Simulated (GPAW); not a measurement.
# honeycomb PN monolayer: dipole along the normal against field, fitted and tested on a withheld row

System: honeycomb PN monolayer, 1 N and 1 P in the cell. Cell as run: a = 2.702, b = 2.702, c = 16.881 Å, angles 90.0, 90.0, 120.0°, 2 atoms. From the study “Screening of a field by honeycomb PN monolayer”.

Method: GPAW, PAW setups; layer in a repeated cell with vacuum, relaxation of atoms and in-plane cell; induced dipole against applied field (GPAW 26.7.0). Settings shared by all rows: cutoff 500 eV. The levels nearest the Fermi level on the mesh lie 1.91 eV apart, so the slab is gapped there: the smearing puts the Fermi level inside the gap, and from either face the ionisation energy is the work function plus 1.00 eV. Both are Kohn-Sham levels on the mesh, and semilocal gaps are too small, so the affinity tends to come out too large and the ionisation energy too small. The relaxation of atoms and cell ran in a fully periodic cell without the dipole layer, so the atoms of this polar layer felt a small spurious field. The layer's cell and atoms come from the relaxation; spin-orbit coupling and temperature are left out.

Results; the value marked ? is withheld:

| field (V/Å) | dipole along the normal (e·Å) |
| --- | --- |
| -0.2 | 0.00534 |
| -0.1 | 0.01577 |
| -0.05 | 0.02098 |
| 0 | ? |
| 0.05 | 0.03138 |
| 0.1 | 0.03657 |
| 0.2 | 0.04695 |
| 0.3 | 0.05731 |

**Question.** Fit the rows given and predict the dipole along the normal at field = 0 V/Å.

**Law.** In a weak field the induced dipole is proportional to the field, so the points should lie on a straight line whose intercept is the permanent dipole. In symbols, p = c0 + c1 F, with dipole along the normal in e·Å.

**Fit.** Least squares on 7 rows: the means are 0.0428571 for F and 0.0306143 for the value; the sums about the means are Sxx = 0.182143 and Sxy = 0.0189307. So c1 = Sxy/Sxx = 0.103933 and c0 = 0.0306143 − c1 × 0.0428571 = 0.02616.

| field (V/Å) | computed | fit | computed − fit |
| --- | --- | --- | --- |
| -0.2 | 0.00534 | 0.005373 | -0.000033 |
| -0.1 | 0.01577 | 0.015767 | 0.000003 |
| -0.05 | 0.02098 | 0.020963 | 0.000017 |
| 0.05 | 0.03138 | 0.031357 | 0.000023 |
| 0.1 | 0.03657 | 0.036553 | 0.000017 |
| 0.2 | 0.04695 | 0.046947 | 0.000003 |
| 0.3 | 0.05731 | 0.057340 | -0.000030 |

The slope, 0.104 e Å²/V, is the response of the cell; times 14.40 eV Å it is a polarisability volume α of 1.5 Å³. Over the cell's area of 6.323 Å², 4πα/A = 2.97 Å, which in a slab model is d (1 − 1/ε).

**Prediction.** At field = 0 V/Å the law predicts 0.026160 e·Å. The computed value is 0.02633 e·Å, 0.000170 above the prediction (0.6 % of it). The row lies between fitted rows, so this is an interpolation. The miss is 8 times the rms residual of the fit, 0.000021.

Measured cost of this study's runs, whether or not they are used above (GPAW, whole script, PBE, PN, 2 atoms, k-mesh 12×12, cutoff 500 eV): 8 runs, 5.7 to 18 s each, on 1 thread of Arm Neoverse V2, shared host.

[Hosts, paths, dates, database ids (printed as entryN), source tags and the programs' standing remarks are cut or masked in the printed files.]
